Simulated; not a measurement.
# TiO2 (Rutile, P4_2/mnm): zone-centre modes under pressure, part 2 of 3

Aim: how do the optical modes of TiO2 (Rutile, P4_2/mnm) move with volume?

DFT PBE, scalar-relativistic, plane waves, PAW; PAW set soft_1.

So far. Step 3 (Tight relaxation): The largest force component left is 0.024 meV/Å and the pressure is 0.005 GPa, within the tolerances set. The cell now holds 10.65 Å³/atom.

## Step 4: Zone-centre response at rest

The modes at rest are the reference of the series, and the response to a field gives the dielectric tensor and the Born charges.

input.yaml reads:

```yaml
crystal:
  lattice:
    - [4.64353032, 0.0, 0.0]
    - [0.0, 4.64353032, 0.0]
    - [0.0, 0.0, 2.9636894479]
  atoms:
    - { symbol: O, position: [0.3051201455, 0.3051201455, 0.0] }
    - { symbol: O, position: [0.1948798545, 0.8051201455, 0.5] }
    - { symbol: O, position: [0.6948798545, 0.6948798545, 0.0] }
    - { symbol: O, position: [0.8051201455, 0.1948798545, 0.5] }
    - { symbol: Ti, position: [0.0, 0.0, 0.0] }
    - { symbol: Ti, position: [0.5, 0.5, 0.5] }
kpoints:
  mp_grid: { grid: [8, 8, 12] }
hamiltonian:
  xc: pbe
  pseudopotentials: { kind: paw, paw: { folder: soft_1 } }
scf:
  occupations: { method: fixed }
output:
  eigenvalues: true
phonons:
  method: dfpt
  dielectric: true
  rigid_motions: translations
  raman: true
```

On the command line:

```bash
dft run input.yaml --threads 4 --pin off --max-ram 16384MiB --backend cpu --events-out ev --progress --plain --runs-dir out
```

Numbers of over 12 decimals in the logs are rounded to 6 here.

What it wrote:

```text
[...]
Crystal: 6 atoms, lattice volume = 63.904 Å³
Basis set: ecut = 420 eV, 1241 PW (Γ), exchange–correlation on 64×64×40 points (8 copies of the dense FFT grid, shifted against one another)
Bands: 30, of which v1, the nominal top of the filled ones, is band 24 counted from 1 (23 counted from 0)
Symmetry: 16 space group operations
k-points: 388 of 768 (irreducible under 1 space group operation, time reversal used)
[...]
SCF iter   1: F=—  HF=-7277.486833 eV  |F-HF|=—  |Δ(HF+E_count)|=         —  Δρ=6.20e-2  dr2=2.40e0  ethr=3.10e-3  ⟨swp⟩=3.8  Hψ=37126  notcnv=0  defer=816
[...]
SCF iter  11: F=-7277.319715 eV  HF=-7277.319715 eV  |F-HF|=3.18e-11  |Δ(HF+E_count)|=  5.37e-11  Δρ=2.69e-7  dr2=4.18e-11  ethr=1.00e-12  ⟨swp⟩=10.9  Hψ=60801  notcnv=0
SCF 1 converged in 11 iterations: F = -7277.319715 eV  dr2 = 4.18e-11
[...]
DFPT response loops at Γ: preconditioner auto → Resta (q_TF=auto, 2.601 Å⁻¹)  ε∞=5.7 (no band partly filled); β = 1.00, the filter's whole step (`scf.mixing.beta` (0.50) is not read by the response loops at its default; to damp them type it under 1.00, their step now; it binds the ground state too); Broyden in place of MSR1
── the response to a field inside a basis, on 10×10×16 k-points: an SCF that follows is theirs, and a resumed run solves both again ──
Bands: 25, of which v1, the nominal top of the filled ones, is band 24 counted from 1 (23 counted from 0)
k-points: 120 of 1600
[...]
Eigensolver: Dense (120 Hₖ)
SCF iter   1: F=—  HF=-7277.305475 eV  |F-HF|=—  |Δ(HF+E_count)|=         —  Δρ=3.36e-4  dr2=1.38e-5  ethr=1.00e-1
[...]
SCF iter   7: F=-7277.305486 eV  HF=-7277.305486 eV  |F-HF|=1.46e-11  |Δ(HF+E_count)|=  1.85e-10  Δρ=2.07e-7  dr2=3.01e-11  ethr=1.00e-12
SCF 1 converged in 7 iterations: F = -7277.305486 eV  dr2 = 3.01e-11
[...]
SCF converged after 11 iterations
Free energy (F): -7277.319715 eV
[...]
Internal energy: -7277.319715 eV  (E = F + TS)
E sigma→0 (E₀):  -7277.319715 eV
Fermi energy:    8.682076 eV
[...]
--- Band table (eV; the first three rows and the last of 388) ---
  k-point 0: bands = [... 20 lower, 8.0294, 8.2635, 8.2635, 8.6821, 10.5457, 10.8298, 11.0981, 11.1742, ... 2 higher]
  k-point 1: bands = [... 20 lower, 7.7267, 8.1244, 8.1244, 8.6578, 10.7270, 10.9005, 11.0462, 11.2623, ... 2 higher]
  k-point 2: bands = [... 20 lower, 7.0454, 7.7535, 7.7535, 8.5505, 10.9376, 11.0499, 11.1016, 11.4889, ... 2 higher]
  k-point 387: bands = [... 20 lower, 7.4781, 7.4781, 8.0188, 8.0188, 11.2419, 11.2419, 11.8546, 11.8546, ... 2 higher]
--- Phonons (Γ-DFPT): 4 representative perturbations + reference, on 388 of 768 k-points (Σ response iterations 13) ---
  k mesh reduced under 1 symmetry operation, with k and −k counted as one. Each operation leaves every solved perturbation unchanged. A smaller set is not considered because the run solves the response to a homogeneous field
  ASR residual: 1.625e-4 → 0.000e0 eV/Å²; symmetrization residual: 7.646e-6 eV/Å²
  ASR residual per site (eV/Å²): 1.40e-4 1.40e-4 1.40e-4 1.40e-4 1.63e-4 1.63e-4
  Γ frequencies (cm⁻¹): -107.82 -76.75 -76.75 -38.79 0.00 0.00 0.00 150.06 354.40 354.40 355.82 417.18 429.29 429.29 469.22 469.22 567.14 771.06
  ε∞ (high-frequency dielectric tensor):
        7.321518     0.000000     0.000000
        0.000000     7.321518     0.000000
        0.000000     0.000000     8.904154
  softest optical mode at Γ: -107.82 cm⁻¹; the repairs (sum rule, projections) moved no ω² at Γ by more than (2.18 cm⁻¹)²
  Born effective charges Z* (e; rows j = field, columns β = displacement):
    site 0:
        -3.10823   -1.77536   -0.00000
        -1.77536   -3.10823   -0.00000
        -0.00000   -0.00000   -3.87528
    site 1:
        -3.10823    1.77536    0.00000
         1.77536   -3.10823   -0.00000
        -0.00000   -0.00000   -3.87528
    site 2:
        -3.10823   -1.77536   -0.00000
        -1.77536   -3.10823   -0.00000
        -0.00000   -0.00000   -3.87528
    site 3:
        -3.10823    1.77536    0.00000
         1.77536   -3.10823   -0.00000
        -0.00000   -0.00000   -3.87528
    site 4:
         6.21645    1.01451    0.00000
         1.01451    6.21645    0.00000
         0.00000    0.00000    7.75057
    site 5:
         6.21645   -1.01451    0.00000
        -1.01451    6.21645    0.00000
         0.00000    0.00000    7.75057
  Z* charge neutrality: 2.497e-3 e pre-enforcement
  solved inside a basis spanned on kpoints, on 10×10×16 k-points: ε∞ is read to err by 2.7e-2, Z* by 2.5e-2 e (field_mesh: kpoints solves on kpoints); Z* is corrected for what the basis lacks
  Raman tensors (in the event stream and the table raman_tensors.tsv): an entry may err by 1.3e-2 Å², one of the second-order susceptibility by 1.5e-18 pm/V (basis, points and sum rule); their sum over the sites missed zero by 3.553e-15 Å² ahead of its enforcement
  optical modes at Γ without the LO–TO term, one row a degenerate level:
      ω (cm⁻¹)  modes    IR ((D/Å)²/amu)  static Raman (Å⁴/amu)  depolarisation
       -107.82      1           144.5295                 0.0000               —
        -76.75      2           191.5865                 0.0000               —
        -38.79      1             0.0000                 0.0000               —
        150.06      1             0.0000                 0.4824           0.750
        354.40      2             3.2030                 0.0000               —
        355.82      1             0.0000                 0.0000               —
        417.18      1             0.0000                 0.0000               —
        429.29      2             0.0000               595.3664           0.750
        469.22      2            29.5092                 0.0000               —
        567.14      1             0.0000              1629.0972           0.294
        771.06      1             0.0000                 0.0960           0.750
  optical modes at Γ + LO–TO along q̂ = [1.0000, 0.0000, 0.0000]:
      ω (cm⁻¹)  modes    IR ((D/Å)²/amu)  static Raman (Å⁴/amu)  depolarisation
       -107.82      1           144.5295                 0.0000               —
        -76.75      1            95.7932                 0.0000               —
        -38.79      1             0.0000                 0.0000               —
        150.06      1             0.0000                 0.4824           0.750
        348.46      1             0.4845                 0.0000               —
        354.40      1             1.6015                 0.0000               —
        355.82      1             0.0000                 0.0000               —
        417.18      1             0.0000                 0.0000               —
        420.06      1             4.2890                 0.0000               —
        429.29      2             0.0000               595.3664           0.750
        469.22      1            14.7546                 0.0000               —
        567.14      1             0.0000              1629.0972           0.294
        743.80      1           107.3758                 0.0000               —
        771.06      1             0.0000                 0.0960           0.750
  optical modes at Γ + LO–TO along q̂ = [0.0000, 1.0000, 0.0000]:
      ω (cm⁻¹)  modes    IR ((D/Å)²/amu)  static Raman (Å⁴/amu)  depolarisation
       -107.82      1           144.5295                 0.0000               —
        -76.75      1            95.7932                 0.0000               —
        -38.79      1             0.0000                 0.0000               —
        150.06      1             0.0000                 0.4824           0.750
        348.46      1             0.4845                 0.0000               —
        354.40      1             1.6015                 0.0000               —
        355.82      1             0.0000                 0.0000               —
        417.18      1             0.0000                 0.0000               —
        420.06      1             4.2890                 0.0000               —
        429.29      2             0.0000               595.3664           0.750
        469.22      1            14.7546                 0.0000               —
        567.14      1             0.0000              1629.0972           0.294
        743.80      1           107.3758                 0.0000               —
        771.06      1             0.0000                 0.0960           0.750
  optical modes at Γ + LO–TO along q̂ = [0.0000, 0.0000, 1.0000]:
      ω (cm⁻¹)  modes    IR ((D/Å)²/amu)  static Raman (Å⁴/amu)  depolarisation
        -76.75      2           191.5865                 0.0000               —
        -38.79      1             0.0000                 0.0000               —
        150.06      1             0.0000                 0.4824           0.750
        354.40      2             3.2030                 0.0000               —
        355.82      1             0.0000                 0.0000               —
        417.18      1             0.0000                 0.0000               —
        429.29      2             0.0000               595.3664           0.750
        469.22      2            29.5092                 0.0000               —
        567.14      1             0.0000              1629.0972           0.294
        728.09      1           144.5295                 0.0000               —
        771.06      1             0.0000                 0.0960           0.750
```

Run time: 2.6 min. Hardware: 4 threads of AMD EPYC 9R45, shared host; peak memory 3.4 GiB; 10 min of CPU time.

The column dr2 measures how far the density is from self-consistency, as an energy; F and HF (Harris–Foulkes) agree once it is small.

This step gave:

```yaml
sum_rule_residual_before_enforcement: 1.63e-4 eV/Å²
miss_of_the_charge_sum_rule: 0.002497 e
estimated_error_of_the_dielectric_tensor: 0.02665
estimated_error_of_the_born_charges: 0.02481 e
point_group: 4/mmm
highest_optical_mode_at_the_zone_centre_no_lo_to_term: 771.1 cm⁻¹
lowest_optical_zone_centre_mode: -107.8 cm⁻¹
mean_high_frequency_dielectric_constant: 7.849
largest_born_charge_third_of_the_trace: 6.728 e
top_of_the_zone_centre_spectrum_with_the_field: 771.1 cm⁻¹
```

Without the LO-TO term. Patterns of degenerate modes are one choice out of their space. The modes at Γ (shares of kinetic energy by element, %) (negative means imaginary):

```csv
mode,frequency (cm⁻¹),symmetry,O %,Ti %
1,-107.8,A2u,60,40
2,-76.8,Eu,55,45
3,-76.8,Eu,55,45
4,-38.8,B1u,0,100
5,0.0,acoustic,40,60
6,0.0,acoustic,40,60
7,0.0,acoustic,40,60
8,150.1,B1g,100,0
9,354.4,Eu,57,43
10,354.4,Eu,57,43
11,355.8,B1u,100,0
12,417.2,A2g,100,0
13,429.3,Eg,100,0
14,429.3,Eg,100,0
15,469.2,Eu,48,52
16,469.2,Eu,48,52
17,567.1,A1g,100,0
18,771.1,B2g,100,0
```

Displacements in mode 1 (-107.8 cm⁻¹), the largest set to 1:
```
O1   0.00  0.00 -1.00
O2   0.00  0.00 -1.00
O3   0.00  0.00 -1.00
O4   0.00  0.00 -1.00
Ti5  0.00  0.00  0.67
Ti6  0.00  0.00  0.67
```

Displacements in mode 8 (150.1 cm⁻¹), the largest set to 1:
```
O1  -1.00  1.00  0.00
O2   1.00  1.00  0.00
O3   1.00 -1.00  0.00
O4  -1.00 -1.00  0.00
Ti5  0.00  0.00  0.00
Ti6  0.00  0.00  0.00
```

Optical modes at the zone centre, without and with the macroscopic field of the longitudinal modes; each column is sorted by frequency, so a row need not hold one and the same mode. Modes with and without the field, by row:

```
rank among optical modes  no field (cm⁻¹)  q along (1, 0, 0) (cm⁻¹)  q along (0, 0, 1) (cm⁻¹)
                       1           -107.8                    -107.8                     -76.8
                       2            -76.8                     -76.8                     -76.8
                       3            -76.8                     -38.8                     -38.8
                       4            -38.8                     150.1                     150.1
                       5            150.1                     348.5                     354.4
                       6            354.4                     354.4                     354.4
                       7            354.4                     355.8                     355.8
                       8            355.8                     417.2                     417.2
                       9            417.2                     420.1                     429.3
                      10            429.3                     429.3                     429.3
                      11            429.3                     429.3                     469.2
                      12            469.2                     469.2                     469.2
                      13            469.2                     567.1                     567.1
                      14            567.1                     743.8                     728.1
                      15            771.1                     771.1                     771.1
```

Born charge (rows field, columns displacement) (e), principal values of the symmetric part by kind of site:

```csv
atom,atoms with these values,low,middle,high,mean
O1,4,-4.88,-3.88,-1.33,-3.36
Ti5,2,5.20,7.23,7.75,6.73
```

In full for O1:

```
-3.11 -1.78  0.00
-1.78 -3.11  0.00
 0.00  0.00 -3.88
```

High-frequency dielectric tensor:

```
7.32 0.00 0.00
0.00 7.32 0.00
0.00 0.00 8.90
```

Transverse modes; imaginary modes are left out. Infrared lines, with heights relative to the strongest:

```
position (cm⁻¹)  relative intensity
            150                 0.0
            354                  11
            356                 0.0
            417                 0.0
            429                 0.0
            469                 100
            567                 0.0
            771                 0.0
```

Activity x (w_L - w)^4 (n + 1)/w, 532 nm, 300 K; imaginary modes are left out; the tensors are static ones, while 532 nm light lies above the computed direct gap, where resonance would change the heights; modes without the macroscopic field alone. Lines of the Raman spectrum (strongest = 100):

```
position (cm⁻¹)  relative intensity
            150                 0.2
            354                 0.0
            356                 0.0
            417                 0.0
            429                  53
            469                 0.0
            567                 100
            771                 0.0
```

Before it was imposed, the acoustic sum rule was missed by 1.6e-4 eV/Å² and the charge sum rule by 0.0025 e. Small misses are needed for a sound result but don't prove that mesh and cutoff are converged. The lowest optical mode is imaginary, 107.8i cm⁻¹, so the energy falls along it.

## Step 5: Relaxation of a member: 1.06 times the volume at rest

The cell is set to 1.06 times the volume at rest, and shape and atoms relax at that volume.

input.yaml reads:

```yaml
crystal:
  lattice:
    - [4.7520228511, 0.0, 0.0]
    - [0.0, 4.7520228511, 0.0]
    - [0.0, 0.0, 2.9997018409]
  atoms:
    - { symbol: O, position: [0.3070574492, 0.3070574492, 0.0] }
    - { symbol: O, position: [0.1929425508, 0.8070574492, 0.5] }
    - { symbol: O, position: [0.6929425508, 0.6929425508, 0.0] }
    - { symbol: O, position: [0.8070574492, 0.1929425508, 0.5] }
    - { symbol: Ti, position: [0.0, 0.0, 0.0] }
    - { symbol: Ti, position: [0.5, 0.5, 0.5] }
kpoints:
  mp_grid: { grid: [8, 8, 12] }
hamiltonian:
  xc: pbe
  pseudopotentials: { kind: paw, paw: { folder: soft_1 } }
scf:
  occupations: { method: fixed }
output:
  forces: true
  stress: true
  eigenvalues: true
relax:
  adjacent_minimum: "off"
  f_tol: 0.001
  max_steps: 60
  cell: { stress_tol: 0.01, fix: [volume] }
```

What it wrote:

```text
[...]
Crystal: 6 atoms, lattice volume = 67.738 Å³
Basis set: ecut = 420 eV, 1315 PW (Γ), exchange–correlation on 64×64×48 points (8 copies of the dense FFT grid, shifted against one another)
Bands: 30, of which v1, the nominal top of the filled ones, is band 24 counted from 1 (23 counted from 0)
Symmetry: 16 space group operations
[...]
k-points: 105 of 768
[...]
cell:  # Å, volume = 67.7384 Å³
    - [4.762036, 0, 0.0]
    - [0, 4.762036, 0.0]
    - [0.0, 0.0, 2.987100]
  atoms:
    - { symbol: O, position: [0.308221, 0.308221, 0.0] }
    - { symbol: O, position: [0.191779, 0.808221, 0.5] }
    - { symbol: O, position: [0.691779, 0.691779, 0.0] }
    - { symbol: O, position: [0.808221, 0.191779, 0.5] }
    - { symbol: Ti, position: [0, 0, 0.0] }
    - { symbol: Ti, position: [0.5, 0.5, 0.5] }
[key lines of the parts left out:]
SCF converged after 7 iterations
Free energy (F): -7277.192754 eV
Fermi energy:    7.738000 eV
P = ⅓ Tr σ = -9.8916 GPa (-98.916 kbar)
```

It took 7.7 s on 4 threads; peak memory 0.63 GiB; 29 s of CPU time.

Step by step:

```csv
step,energy less that of the first step (eV),largest force component (eV/Å),pressure (GPa),volume (Å³)
1,0.0000,0.0788,-10.63,67.74
2,-0.0013,0.0604,-10.44,67.74
3,-0.0028,0.0094,-9.88,67.74
4,-0.0028,0.0028,-9.90,67.74
5,-0.0028,0.0000,-9.90,67.74
6*,-0.0029,0.0001,-9.90,67.74
7,-0.0029,0.0000,-9.89,67.74
8*,-0.0029,0.0000,-9.89,67.74
```

Relaxation steps marked * repeat the geometry before them on a plane-wave basis chosen anew for their cell, so energy and pressure can jump there.

Forces are held to the 16 operations that the run works with; a distortion that breaks them can't arise in this run.

```
conventional cell, symmetrised  before  after  change
                         a (Å)   4.752  4.762  +0.2 %
                         b (Å)   4.752  4.762  +0.2 %
                         c (Å)   3.000  2.987  -0.4 %
              volume (Å³/atom)   11.29  11.29  -0.0 %
```

This step gave:

```
pressure          : -9.892 GPa
gap on the k-mesh : 1.887 eV
volume per atom   : 11.29 Å³
```

The largest force component left is 0.0073 meV/Å, at a pressure of -9.89 GPa.

(Continued in part 3 of 3.)

[Logs are printed without paths, hosts, clocks, repeated set-up lines and the standing remarks that a program may print on its own settings, such as how far it seeks lower states.]

[Hosts, paths, dates, database ids (printed as entryN), source tags and the programs' standing remarks are cut or masked in the printed files.]
